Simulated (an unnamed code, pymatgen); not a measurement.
## YSCl: calculated diffraction lines

Space group R-3m (no. 166), a = 4.3930 Å, c = 29.8317 Å.

| site | atom | x | y | z |
| --- | --- | --- | --- | --- |
| 6c | Y | 0 | 0 | 0.7722 |
| 6c | Cl | 2/3 | 1/3 | 0.9455 |
| 6c | S | 0 | 0 | 0.8669 |

A made-up structure: cell and coordinates come from a PBE relaxation of a made-up starting structure.

Give the powder pattern for neutrons of λ = 1.5402 Å, 2θ from 10° to 65° (lines of intensity 0.1 or more; no thermal factor).

```tsv
2θ (°)	d (Å)	I	hkl
17.821	4.9720	30.8	006
23.549	3.7739	12.9	101
24.116	3.6864	25.5	012
26.269	3.3890	15.8	104
26.869	3.3146	0.3	009
27.782	3.2078	78.1	015
31.489	2.8381	14.0	107
33.618	2.6631	65.9	018
36.092	2.4860	7.6	0 0 12
38.301	2.3475	4.9	1 0 10
40.819	2.2083	32.9	0 1 11
41.049	2.1965	100.0	110
42.084	2.1448	0.1	113
45.076	2.0092	32.2	116
46.147	1.9650	53.9	1 0 13
47.866	1.8984	3.5	021
48.174	1.8869	7.2	202
48.942	1.8591	2.8	0 1 14
49.392	1.8432	5.0	024
49.745	1.8310	0.6	119
50.291	1.8123	26.7	205
52.635	1.7370	5.6	027
54.062	1.6945	28.7	208
55.377	1.6573	9.0	0 0 18
55.790	1.6460	21.4	1 1 12
57.390	1.6039	2.5	0 2 10
57.800	1.5935	1.1	0 1 17
59.274	1.5573	17.6	2 0 11
63.451	1.4645	32.4	0 2 13
64.093	1.4514	19.9	1 0 19
64.848	1.4363	4.3	211
```

The strongest lines are 110 at 41.05°, 015 at 27.78° and 018 at 33.62°. Calculated with pymatgen: kinematic powder neutron diffraction, constant wavelength, bound coherent scattering lengths of natural elements, Lorentz factor 1/(sin² θ cos θ), nuclear scattering alone. In this Laue class inequivalent planes fall at the same angle; a line is named by one strong member, which may differ between radiations.

Intensity goes as |F|² × multiplicity × Lorentz factor, with F = Σ b exp(−B s²) × Σ exp 2πi(hx + ky + lz) over the elements, s = sin θ/λ (b in fm):

| hkl | s (Å⁻¹) | Y: b·T × phase sum | Cl: b·T × phase sum | S: b·T × phase sum | abs F | m | L | I |
| --- | --- | --- | --- | --- | --- | --- | --- | --- |
| 110 | 0.228 | 7.75 × (6.00) | 9.58 × (6.00) | 2.85 × (6.00) | 121.0 | 6 | 8.7 | 100.0 |
| 015 | 0.156 | 7.75 × (3.86) | 9.58 × (5.57) | 2.85 × (-3.04) | 74.6 | 6 | 17.9 | 78.1 |
| 018 | 0.188 | 7.75 × (2.63) | 9.58 × (4.79) | 2.85 × (5.51) | 82.0 | 6 | 12.5 | 65.9 |

For 110, |F| is 100 % of what all atoms in phase would give; for 015 it is 62 %.

Wall times of the underlying runs (YSCl), all on 4 threads of Arm Neoverse N1, shared host:

| program | run | level | atoms | k-mesh | cutoff | wall time |
| --- | --- | --- | --- | --- | --- | --- |
| pymatgen | neutron powder pattern | – | – | – | – | 2.6 s |
| unnamed code | cell relaxation | PBE | 6 | 7×7×7 | 420 eV | 1.7 min |

[Logs are printed without paths, hosts, clocks, repeated set-up lines and the standing remarks that a program may print on its own settings, such as how far it seeks lower states.]

[A formula made up here can match a known compound.]
